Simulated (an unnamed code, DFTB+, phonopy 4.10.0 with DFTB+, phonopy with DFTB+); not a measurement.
# CsNa (Pm-3m): a ladder of cost for phonons, part 2 of 4

What does a cheap method lose on the vibrations of CsNa (Pm-3m)?

unnamed code; DFT PBE, scalar-relativistic, plane waves, PAW (first level; the others are named where they enter).

So far. Step 4 (Relaxation): Little changed from the start: no atom moved by 0.005 Å and no cell edge by 0.1 %. Step 5 (Tight relaxation): The pressure is down to 1.2e-4 GPa, small enough for phonons.

The structure was built from a prototype and need not be the compound's stable phase.

### Step 6. Reference phonons by linear response

Linear response needs no supercell and no finite shift, so it serves as the reference.

File input.yaml:

```yaml
crystal:
  lattice:
    - [5.2006766095, 0.0, 0.0]
    - [0.0, 5.2006766095, 0.0]
    - [0.0, 0.0, 5.2006766095]
  atoms:
    - { symbol: Cs, position: [0.0, 0.0, 0.0] }
    - { symbol: Na, position: [0.5, 0.5, 0.5] }
kpoints:
  mp_grid: { grid: [8, 8, 8] }
hamiltonian:
  xc: pbe
scf:
  occupations: { method: methfessel_paxton, width: 0.15 }
output:
  eigenvalues: true
phonons:
  method: dfpt
  qmesh: [2, 2, 2]
  temperatures: { t_max: 1000, t_step: 50 }
  qpath:
    path:
      - [[0.0, 0.0, 0.0], [0.0, 0.5, 0.0], [0.5, 0.5, 0.0], [0.0, 0.0, 0.0], [0.5, 0.5, 0.5], [0.0, 0.5, 0.0]]
      - [[0.5, 0.5, 0.5], [0.5, 0.5, 0.0]]
    npoints: 12
```

Run with:

```console
dft run input.yaml --threads 2 --pin off --max-ram 5120MiB --backend cpu --events-out ev --progress --plain --runs-dir out
```

Numbers of over 12 decimals in the logs are rounded to 6 here.

Output:

```text
[...]
Crystal: 2 atoms, lattice volume = 140.663 Å³
Basis set: ecut = 420 eV, 2777 PW (Γ), exchange–correlation on 72×72×72 points (8 copies of the dense FFT grid, shifted against one another)
Bands: 13, of which v1, the nominal top of the filled ones, is band 9 counted from 1 (8 counted from 0)
Symmetry: 48 space group operations
k-points: 35 of 512
[...]
SCF iter   1: F=—  HF=-7157.147375 eV  |F-HF|=—  |Δ(HF+E_count)|=         —  Δρ=1.83e-3  dr2=2.29e-2  ethr=1.77e-3  ⟨swp⟩=6.3  Hψ=2859  notcnv=0
[...]
SCF iter  10: F=-7157.139859 eV  HF=-7157.139859 eV  |F-HF|=1.82e-12  |Δ(HF+E_count)|=  7.19e-11  S|Δr|=    0.00e0  Δρ=3.09e-8  dr2=2.20e-12  ethr=1.00e-12  ⟨swp⟩=6.3  Hψ=1987  notcnv=0
SCF 1 converged in 10 iterations: F = -7157.139859 eV  dr2 = 2.20e-12
[...]
SCF iter   1: F=—  HF=-7157.139859 eV  |F-HF|=—  |Δ(HF+E_count)|=         —  Δρ=1.92e-7  dr2=5.22e-11  ethr=2.39e-8  ⟨swp⟩=3.5  Hψ=4417  notcnv=0
eigensolver tolerance schedule: the retry pair's looser diagonalisation over-reported the residual by 82430.08 of it (diagonalisation noise at 1.75 of the residual, at the tolerance the schedule requests for it); recorded, not acted on — ethr = c·dr2/N_el stays at c = 1.0e-1
[...]
SCF iter   2: F=—  HF=-7157.139859 eV  |F-HF|=—  |Δ(HF+E_count)|=   2.61e-7  S|Δr|=    0.00e0  Δρ=1.11e-7  dr2=8.59e-12  ethr=1.00e-12  ⟨swp⟩=3.5  Hψ=2202  notcnv=0
SCF iter   3: F=-7157.139859 eV  HF=-7157.139859 eV  |F-HF|=1.82e-12  |Δ(HF+E_count)|=  3.64e-12  S|Δr|=    0.00e0  Δρ=6.46e-8  dr2=3.44e-12  ethr=1.00e-12  ⟨swp⟩=1.0  Hψ=1050  notcnv=0
SCF 2 converged in 3 iterations: F = -7157.139859 eV  dr2 = 3.44e-12
phonons: the bands overlap, so this run is a metal and interpolates without the dipole-dipole term. If the crystal is really an insulator or semiconductor, its LO-TO splitting is missing
NSCF: frozen V_eff on 35 k-points
[...]
DFPT response loops at q = (0, 0, 0) (fractional): preconditioner auto → Kerker (q_TF=auto, 1.937 Å⁻¹) (partly filled bands, converged f_vac=0.000); β = 1.00, the filter's whole step (`scf.mixing.beta` (0.50) is not read by the response loops under this deck's `scf.mixing.preconditioner`; to damp them name `kerker` or `kerker_dos`, under which they read `scf.mixing.beta`, and type it under 1.00, their step now; both keys bind the ground state too); Broyden in place of MSR1
[...]
SCF converged after 10 iterations
[...]
Free energy (F): -7157.139859 eV
[...]
Internal energy: -7157.140423 eV  (E = F + TS)
E sigma→0 (E₀):  -7157.140000 eV
Entropy (-TS):   0.000564 eV (0.282 meV/atom)
Fermi energy:    2.212635 eV
[...]
--- Band table (eV; the first three rows and the last of 35) ---
  k-point 0: bands = [... 5 lower, -7.9791, -7.9791, -7.9791, 0.1352, 3.7562, 3.7562, 5.8625, 5.8625]
  k-point 1: bands = [... 5 lower, -7.9979, -7.9774, -7.9774, 0.2475, 3.6489, 3.8198, 5.5793, 5.5793]
  k-point 2: bands = [... 5 lower, -8.0425, -7.9735, -7.9735, 0.5708, 3.1781, 3.9976, 5.1867, 5.1867]
  k-point 34: bands = [... 5 lower, -8.0699, -8.0699, -8.0699, 2.9125, 2.9125, 2.9125, 3.7850, 5.4636]
--- Phonons (Γ-DFPT): 2 representative perturbations + reference (Σ response iterations 6) ---
  ASR residual: 2.232e-5 → 0.000e0 eV/Å²; symmetrization residual: 8.976e-6 eV/Å²
  ASR residual per site (eV/Å²): 7.71e-6 2.23e-5
  Γ frequencies (cm⁻¹): 0.00 0.00 0.00 75.52 75.52 75.52
--- Phonons (arbitrary-q DFPT): 4 irreducible q on the 2×2×2 mesh ---
  q = [0.0000, 0.0000, 0.0000] (star 1, of the zone-centre solve; hermiticity 4.37e-5, symmetrization 3.70e-12): 0.00 0.00 0.00 75.52 75.52 75.52
  q = [0.0000, 0.0000, -0.5000] (star 3, 4 solved perturbations in 400 linear systems a pass and spin channel, the states on 125 of 512 k-point pairs; hermiticity 5.65e-8, symmetrization 2.83e-8): 27.32 27.32 37.85 47.46 69.42 69.42
[...]
q = [-0.5000, -0.5000, -0.5000] (star 1, 2 solved perturbations on 75 of 512 k-point pairs; hermiticity 4.83e-9, symmetrization 2.41e-9): 40.44 40.44 40.44 56.96 56.96 56.96
  sum rule: each row above includes the acoustic sum rule's correction from the zone centre's row sums; it moved no ω² by more than (0.51 cm⁻¹)²
  mesh force constants: q→R imaginary residual 2.28e-17; ASR residual 2.232e-5 → 0.000e0 eV/Å²; symmetrization residual 4.441e-16 eV/Å²
  interpolated dispersion: 74 rows × 6 modes
  density of states and harmonic sums: on the 12×12×12 q-mesh, interpolated from the force constants of a 2×2×2 supercell (no non-analytic term)
  largest difference from the sums on the solved wave vectors: F 1.04e-1 eV, S 1.36e-4 and C_V 3.22e-5 eV/K
  zero-point energy: 0.016769 eV/cell   skipped modes (ω ≤ 0): 3   left out of the sums: 2.89e-4 of the cell's modes: C_V's classical limit lies that fraction below 3 k_B per atom; for a crystal, a wire or a layer, F and S can be off by more, and a phonons.interpolated_qmesh denser along its periods is the remedy for the sampling
```

Elapsed: 90 s, on 2 threads of Intel Xeon Platinum 8259CL at 2.50GHz (Skylake/Cascade Lake), shared host; peak memory 0.99 GiB.

Numbers from this step:

- sum-rule residual before enforcement: 2.23e-5 eV/Å²
- lowest frequency on the path: 0 cm⁻¹
- share of modes beyond 3i cm⁻¹ on the dense interpolated mesh: 0
- mean frequency: 45.1 cm⁻¹
- Debye temperature (second moment): 93 K
- logarithmic mean frequency: 38.3 cm⁻¹
- highest optical zone-centre mode (no LO-TO term): 75.52 cm⁻¹
- lowest optical zone-centre mode: 75.52 cm⁻¹
- lowest mode on the q mesh (acoustic ones at the zone centre apart): 9.42 cm⁻¹
- zero-point energy per atom: 8.38 meV
- heat capacity at 300 K: 24.82 J/(mol atoms K)
- vibrational entropy at 300 K: 67.23 J/(mol atoms K)

Frequencies (cm⁻¹) at each irreducible wavevector; negative means imaginary. Frequencies by wavevector:

```
 q (fractions)  star  mode 1  mode 2  mode 3  mode 4  mode 5  mode 6
         0 0 0     1       0       0       0   75.52   75.52   75.52
      0 0 -0.5     3   27.32   27.32   37.85   47.46   69.42   69.42
   0 -0.5 -0.5     3    9.42    9.42   24.36   66.22   66.22   73.55
-0.5 -0.5 -0.5     1   40.44   40.44   40.44   56.96   56.96   56.96
```

No LO-TO term; unit eigenvectors of the mass-weighted matrix. Modes at Γ, with each element's share of the kinetic energy:

```
mode  frequency (cm⁻¹)  symmetry  Cs %  Na %
   1               0.0       T1u    85    15
   2               0.0       T1u    85    15
   3               0.0       T1u    85    15
   4              75.5       T1u    15    85
   5              75.5       T1u    15    85
   6              75.5       T1u    15    85
```

Displacements in mode 6 (75.5 cm⁻¹), the largest set to 1:
```
Cs1  0.00 -0.01 -0.17
Na2  0.00  0.03  1.00
```

The lowest mode on the 2×2×2 mesh, acoustic ones at Γ apart, lies at 9 cm⁻¹.

### Step 7. The level's own cell, DFTB+ GFN1-xTB

A level has its own equilibrium cell, which is sought here; levels that aren't relaxed below take the first one's cell. Extended tight binding keeps a minimal basis and fitted matrix elements, to save cost against DFT; its parameters were fitted to molecules.

This step: GFN1-xTB tight binding, periodic (DFTB+ 25.1).

File relax.py:

```python
import os
import numpy as np
from ase.io import read, write
from ase.units import Rydberg
from ase.calculators.dftb import Dftb
from ase.constraints import FixSymmetry
from ase.optimize import BFGS
from ase.filters import FrechetCellFilter

def calculator(label):
    return Dftb(label=label, directory=label, kpts={'size': (8, 8, 8), 'gamma': True}, Hamiltonian_='xTB', Hamiltonian_Method='GFN1-xTB', Hamiltonian_SCCTolerance=1e-8, Hamiltonian_MaxSCCIterations=200, Hamiltonian_Filling='Fermi { Temperature [K] = 1160 }', Hamiltonian_Mixer='Broyden { MixingParameter = 0.1 }')

atoms = read('POSCAR')
atoms.set_constraint(FixSymmetry(atoms))
atoms.calc = calculator('relax')
opt = BFGS(FrechetCellFilter(atoms), trajectory='relax.traj')
if not opt.run(fmax=0.002, steps=60):
    raise RuntimeError('relaxation not converged')
print('cell', atoms.cell.cellpar().round(4), 'volume per atom', round(atoms.get_volume() / len(atoms), 4))
atoms.set_constraint()
if not os.environ.get('OMPI_COMM_WORLD_RANK', '0').strip('0'):
    write('POSCAR_relaxed', atoms, format='vasp', direct=True, parallel=False)
```

File POSCAR:

```
Cs Na
 1.0000000000000000
     5.2006766094936490    0.0000000000000000   -0.0000000000000000
     0.0000000000000000    5.2006766094936490    0.0000000000000000
    -0.0000000000000000    0.0000000000000000    5.2006766094936490
 Cs  Na 
   1   1
Direct
 -0.0000000000000000 -0.0000000000000000  0.0000000000000000
  0.4999999999999999  0.4999999999999999  0.4999999999999999
```

Run with:

```console
OMP_NUM_THREADS=2 python relax.py
```

Output:

```text
[clock times left out]
Step          Energy          fmax
BFGS:    0      -18.590286        1.373826
BFGS:    1      -18.644599        0.546059
BFGS:    2      -18.659185        0.279538
[...]
BFGS:    7      -18.704881        0.009220
BFGS:    8      -18.704930        0.000272
cell [ 5.5525  5.5525  5.5525 90.     90.     90.    ] volume per atom 85.5908
```

The steps of the relaxation:

```
step  energy less that of the first step (eV)  volume (Å³)
   1                                   0.0000       140.66
   2                                  -0.0543       144.87
   3                                  -0.0689       147.71
   4                                  -0.0790       150.75
   5                                  -0.1125       174.23
   6                                  -0.1122       166.88
   7                                  -0.1147       170.51
   8                                  -0.1146       171.47
   9                                  -0.1146       171.18
```

```
conventional cell, symmetrised  before  after   change
                         a (Å)   5.201  5.552   +6.8 %
                         b (Å)   5.201  5.552   +6.8 %
                         c (Å)   5.201  5.552   +6.8 %
              volume (Å³/atom)   70.33  85.59  +21.7 %
```

The relaxed structure:

```xyz
2
Lattice="5.5525 0.0000 0.0000 0.0000 5.5525 0.0000 0.0000 0.0000 5.5525" Properties=species:S:1:pos:R:3 pbc="T T T"
Cs    0.0000    0.0000    0.0000
Na    2.7762    2.7762    2.7762
```

Numbers from this step:

```yaml
volume_per_atom: 85.59 Å³
```

Its volume is 21.7 % above that of the first level.

### Step 8. Displaced cells, DFTB+ GFN1-xTB (own cell)

Moving one atom of a 2×2×2 supercell by 0.03 Å and reading all forces gives a row of force constants; symmetry keeps the number of cells small.

File forces.py:

```python
import os
import numpy as np
from ase.io import read, write
from ase.units import Rydberg
from ase.calculators.dftb import Dftb
from glob import glob

def calculator(label):
    return Dftb(label=label, directory=label, kpts={'size': (4, 4, 4), 'gamma': True}, Hamiltonian_='xTB', Hamiltonian_Method='GFN1-xTB', Hamiltonian_SCCTolerance=1e-8, Hamiltonian_MaxSCCIterations=200, Hamiltonian_Filling='Fermi { Temperature [K] = 1160 }', Hamiltonian_Mixer='Broyden { MixingParameter = 0.1 }')

forces = []
for name in sorted(glob('POSCAR-*')):
    atoms = read(name, format='vasp')
    atoms.calc = calculator(name.replace('POSCAR', 'disp'))
    forces.append(atoms.get_forces())
    print(name, 'energy', round(atoms.get_potential_energy(), 6), 'eV  largest force', round(float(abs(forces[-1]).max()), 5), 'eV/A', flush=True)
np.save('forces.npy', np.array(forces))
```

File POSCAR:

```
Cs Na
 1.0000000000000000
     5.5524631999999992    0.0000000000000000    0.0000000000000000
     0.0000000000000000    5.5524631999999992    0.0000000000000000
     0.0000000000000000    0.0000000000000000    5.5524631999999992
 Cs  Na 
   1   1
Direct
  0.0000000000000000  0.0000000000000000  0.0000000000000000
  0.5000000000000000  0.5000000000000000  0.5000000000000000
```

File displace.py:

```python
import phonopy
from phonopy.interface.calculator import read_crystal_structure, write_supercells_with_displacements
cell, info = read_crystal_structure('POSCAR', interface_mode='vasp')
ph = phonopy.Phonopy(cell, supercell_matrix=[2, 2, 2], primitive_matrix='P')
ph.generate_displacements(distance=0.03)
write_supercells_with_displacements('vasp', ph.supercell, ph.supercells_with_displacements)
ph.save('phonopy_disp.yaml')
print(len(ph.supercells_with_displacements), 'displaced supercells of', len(ph.supercell), 'atoms')
```

Run with:

```console
python displace.py
OMP_NUM_THREADS=2 python forces.py
```

Output:

```text
POSCAR-001 energy -149.638922 eV  largest force 0.03446 eV/A
POSCAR-002 energy -149.638906 eV  largest force 0.03416 eV/A
```

The largest force component is 0.034 eV/Å.

### Step 9. Force constants by phonopy, DFTB+ GFN1-xTB (own cell)

Forces over shifts give the constants, symmetry fills in the rest, and the drift of the forces is removed so that the acoustic modes vanish at Γ. Only wavevectors that fit the supercell are exact.

File phonons.py:

```python
import numpy as np
import phonopy

ph = phonopy.load('phonopy_disp.yaml', produce_fc=False, is_nac=False)
f = np.load('forces.npy')
ph.forces = f - f.mean(axis=1, keepdims=True)
ph.produce_force_constants()
ph.symmetrize_force_constants()
ph.run_mesh([2, 2, 2], is_gamma_center=True)
m = ph.get_mesh_dict()
for q, w, x in zip(m['qpoints'], m['weights'], m['frequencies']):
    print('q', np.round(q, 4), 'weight', w, 'THz', np.round(x, 3))
ph.run_mesh([15, 15, 15], is_gamma_center=True)
ph.run_thermal_properties(temperatures=[100, 300], cutoff_frequency=0.05)
for t, F, S, C in zip(*ph.thermal_properties.thermal_properties):
    print(f'T {t:.0f} K  F {F:.3f} kJ/mol  S {S:.3f} J/K/mol  Cv {C:.3f} J/K/mol')
```

Run with:

```console
python phonons.py
```

Output:

```text
<dir> DeprecationWarning: get_mesh_dict() is deprecated. Use the mesh property to access the Mesh result object; its qpoints, weights, frequencies, eigenvectors, and group_velocities attributes replace the dict keys.
  m = ph.get_mesh_dict()
q [0. 0. 0.] weight 1 THz [-0.    -0.     0.     3.813  3.813  3.813]
q [-0.5  0.   0. ] weight 3 THz [1.157 1.476 1.476 3.446 3.523 3.523]
q [-0.5 -0.5  0. ] weight 3 THz [0.371 0.371 1.393 3.599 3.743 3.743]
q [-0.5 -0.5 -0.5] weight 1 THz [1.534 1.534 1.534 3.411 3.411 3.411]
T 100 K  F -0.128 kJ/mol  S 57.195 J/K/mol  Cv 43.394 J/K/mol
T 300 K  F -17.547 kJ/mol  S 108.622 J/K/mol  Cv 48.630 J/K/mol
```

Numbers from this step:

```
share of modes beyond 3i cm⁻¹ on the dense interpolated mesh       : 0.0075
lowest frequency on the path                                       : -12.37 cm⁻¹
highest optical zone-centre mode (no LO-TO term)                   : 127.2 cm⁻¹
lowest optical zone-centre mode                                    : 127.2 cm⁻¹
lowest mode on the q mesh (acoustic ones at the zone centre apart) : 12.37 cm⁻¹
```

No LO-TO term; unit eigenvectors of the mass-weighted matrix. The modes at Γ (shares of kinetic energy by element, %):

```
mode  frequency (cm⁻¹)  symmetry  Cs %  Na %
   1               0.0       T1u    85    15
   2               0.0       T1u    85    15
   3               0.0       T1u    85    15
   4             127.2       T1u    15    85
   5             127.2       T1u    15    85
   6             127.2       T1u    15    85
```

Frequencies (cm⁻¹) at each irreducible wavevector; negative means imaginary. Frequencies by wavevector:

```
 q (fractions)  star  mode 1  mode 2  mode 3  mode 4  mode 5  mode 6
         0 0 0     1       0       0       0   127.2   127.2   127.2
      -0.5 0 0     3    38.6   49.22   49.22     115   117.5   117.5
   -0.5 -0.5 0     3   12.37   12.37   46.45   120.1   124.9   124.9
-0.5 -0.5 -0.5     1   51.17   51.17   51.17   113.8   113.8   113.8
```

Phonopy, no LO-TO term. The phonon branches at the labelled points (cm⁻¹):

```
    point  branch 1  branch 2  branch 3  branch 4  branch 5  branch 6
        Γ         0         0         0       127       127       127
  halfway        26        33        33       122       123       123
        X        39        49        49       115       118       118
  halfway        28        34        48       119       120       121
        M        12        12        46       120       125       125
  halfway       -12        41        47       116       121       126
        Γ         0         0         0       127       127       127
  halfway        32        32        45       118       122       122
        R        51        51        51       114       114       114
  halfway        32        34        50       116       120       122
        X        39        49        49       115       118       118
jump to R        51        51        51       114       114       114
  halfway        36        36        49       117       120       120
        M        12        12        46       120       125       125
```

The phonon branches as a text plot (rows in cm⁻¹):

```
    124 |*****      *********************           **        ***
    118 |    ******************      *********  ********** ******
    113 |      **                           *******     ****
    107 |
    101 |
     95 |
     89 |
     84 |
     78 |
     72 |
     66 |
     60 |
     54 |
     49 |      *************          **   **********************
     43 |     *   *        ***          *** **   *     *
     37 |    *******         **      *   ***      ** *****  **
     31 |   **     **     *   **    *   *           ***
     25 |  **       **   *     *       *                      *
     20 |  *         **         *     *                        *
     14 | *           ***       ** * *                          *
      8 |**              *       *  *
      2 |*                *       **
     -4 |                        *
     -9 |                  ******
         Γ      X      M          Γ            R        X|R     M
```

Phonopy on the run's constants, 11x11x11 mesh, Gaussian sigma 2.0 cm-1. The phonon density of states by wavenumber; read off at these points; values in 1/cm⁻¹/cell:

```
wavenumber (cm⁻¹)       Cs       Na
            -20.0        0        0
            -15.0   8.1e-4   1.4e-4
            -10.0  0.00281   4.9e-4
             -5.0  0.00380   6.2e-4
              0.0  0.00221   3.9e-4
              5.0  0.00973  0.00158
             10.0   0.0176  0.00286
             15.0   0.0196  0.00317
             20.0   0.0335  0.00481
             25.0   0.0460  0.00608
             30.0   0.0498  0.00553
             35.0   0.0806  0.00722
             36.5   0.0878   0.0076
             40.0   0.0669  0.00425
             45.0    0.145  0.00327
             46.8    0.162  0.00212
             50.0   0.0790   4.2e-4
             55.0   9.6e-4        0
             60.0        0        0
             65.0        0        0
             70.0        0        0
             75.0        0        0
             80.0        0        0
             85.0        0        0
             90.0        0        0
             95.0        0        0
            100.0        0        0
            105.0        0        0
            110.0   1.5e-5  0.00129
            115.0  0.00238    0.117
            120.0   0.0188    0.298
            122.6   0.0244    0.228
            125.0   0.0186    0.134
            130.0   9.1e-4  0.00567
            135.0        0        0
```

The thermal lines of the log leave the imaginary modes out and are not taken as results.

The highest mode goes from 76 cm⁻¹ in the first level to 127 cm⁻¹, in a cell 21.7 % larger. Between the solved points the interpolation dips to 12i cm⁻¹, which a larger supercell would have to confirm.

[end of part 2 of 4]

[Host names and launcher messages were left out of these logs when they were recorded.]

[Logs are printed without paths, hosts, clocks, repeated set-up lines and the standing remarks that a program may print on its own settings, such as how far it seeks lower states.]

[Hosts, paths, dates, database ids (printed as entryN), source tags and the programs' standing remarks are cut or masked in the printed files.]
